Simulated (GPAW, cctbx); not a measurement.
# Reading charge transfer from structure factors

MgTe, P6_3mc (no. 186), a = 4.6047 Å, b = 4.6047 Å, c = 7.5080 Å, α = 90.00°, β = 90.00°, γ = 120.00°.

| atom | mult. | x | y | z |
| --- | --- | --- | --- | --- |
| Te1 | 2 | 1/3 | 2/3 | 0.3763 |
| Mg1 | 2 | 1/3 | 2/3 | 0.0007 |

The structure was built from the wurtzite structure type, with a starting volume within about 10 % of a database entry's, and then relaxed; it need not be the stable form.

Absolute values of the static structure factors of the conventional cell from DFT (PBE, GPAW) against free spherical atoms, in electrons:

```
hkl  d (Å)  free atoms  crystal
100  3.988       56.51    56.68
002  3.754       94.22    94.59
101  3.522       67.82    68.14
102  2.733       43.72    43.72
110  2.302       98.20    98.02
103  2.120       79.09    78.89
200  1.994       46.73    46.38
112  1.963       78.67    78.42
201  1.927       57.25    57.21
004  1.877       59.98    59.82
```

**Question.** Which way does charge move, and which reflections show it best?

Project each element's phase sum on the total phase. At low angle |F| should rise if density moves to atoms that scatter in phase and fall if it moves to atoms that scatter against it.

| hkl | Te in phase | Mg in phase | change (e) | (%) |
| --- | --- | --- | --- | --- |
| 100 | +1.0 | +1.0 | +0.17 | +0.3 |
| 002 | +2.0 | +0.4 | +0.37 | +0.4 |
| 101 | +1.7 | -1.0 | +0.33 | +0.5 |
| 102 | +1.0 | +0.2 | 0.00 | 0.0 |
| 110 | +2.0 | +2.0 | -0.18 | -0.2 |
| 103 | +1.7 | +1.4 | -0.20 | -0.2 |
| 200 | +1.0 | +1.0 | -0.34 | -0.7 |
| 112 | +2.0 | +0.4 | -0.25 | -0.3 |

Low-angle reflections that set elements apart and change by more than 0.05 e: 002, 101 and 112. The real-space density gives Voronoi charges Te -0.28, Mg +0.28 e. The signs that these charges predict hold for 002 and 101 and fail for 112, so the simple rule can't give the direction here. The reflections see the density near the nuclei and the atoms' change of size and shape; Voronoi cells count what crosses the midplanes.

Run times and hardware (MgTe), on shared hosts:

| program | run | level | atoms | k-mesh | cutoff | hardware | wall time |
| --- | --- | --- | --- | --- | --- | --- | --- |
| GPAW | relaxation | PBE | 4 | 5×5×3 | 570 eV | 4 MPI ranks of Arm Neoverse N1 | 68 s |
| GPAW | SCF and density | PBE | 4 | 6×6×3 | 450 eV | 4 MPI ranks of Arm Neoverse N1 | 17 s |
| cctbx | structure factors | – | – | – | – | 1 thread of Arm Neoverse N1 | 0.44 s |

Each time is that of one step. Some steps read the files of earlier runs, which need not all be listed here.

[Outputs are excerpts: Python notices, other lines and further rows are left out; steps that failed or that the build refused (PBEsol, TPSS) are not shown.]

[Logs are printed without paths, hosts, clocks, repeated set-up lines and the standing remarks that a program may print on its own settings, such as how far it seeks lower states.]
